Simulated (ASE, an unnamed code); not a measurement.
# Settings and their price: Σ9 (114)[1-10] symmetric tilt boundary in a ScS-YS solid solution (72 atoms)

The cell holds 72 atoms: 26 Sc, 36 S and 10 Y. Cell: a = 3.716 Å, b = 15.765 Å, c = 24.155 Å, α = 90.0°, β = 90.0°, γ = 90.0°. It derives from ScS and YS. Rock-salt ScS lattice (a = 5.255 Å, the value set for the mixture); two grains mirrored in (114), tilt axis [1-10], misorientation 38.94 deg; 1 x 1 boundary periods, 1 lattice periods a grain, two boundaries a cell, upper grain shifted by [0, 0.586] of the boundary cell and opened by 0.93 Å, no atom removed; 10 of 36 Sc sites given to Y at random (lattice constant by Vegard's rule between ScS and YS); not relaxed, displaced by a Gaussian of 0.02 Å. Regions: lower grain, 36 atoms (16 Sc, 18 S and 2 Y); upper grain, 36 atoms (10 Sc, 18 S and 8 Y).

Geometry: as built.

Reference run: Kohn-Sham DFT, PBE, PAW (set soft_2), plane waves (unnamed code), cutoff 420 eV, k-mesh 4×1×1, gaussian smearing of 0.025 eV.

```
r.m.s. force component                           : 0.4971 eV/Å
pressure                                         : 2.316 GPa
spacing of highest filled and lowest empty level : 0.0206 eV
SCF cycles                                       : 11
time                                             : 36 s on 4 threads of AMD EPYC 9R45, shared host
```

Variants, in no order:
A. support functions medium
B. Γ point alone
C. cutoff 350 eV
D. dispersion D4
E. functional LDA

**Question.** Rank the variants by how far their forces lie from the reference's, least first.

C, A, D, E, B.

```tsv
variant	Δ force, r.m.s. (meV/Å)	share of r.m.s. force (%)
C. cutoff 350 eV	0.181	0.0365
A. support functions medium	0.543	0.109
D. dispersion D4	13.5	2.72
E. functional LDA	75.7	15.2
B. Γ point alone	349	70.1
```

The cell is under 6 Å thick along one periodic direction, so every atom has periodic images of itself close by, which move with it and show among its neighbours and in g(r).

[Logs are printed without paths, hosts, clocks, repeated set-up lines and the standing remarks that a program may print on its own settings, such as how far it seeks lower states.]

[Hosts, paths, dates, database ids (printed as entryN), source tags and the programs' standing remarks are cut or masked in the printed files.]
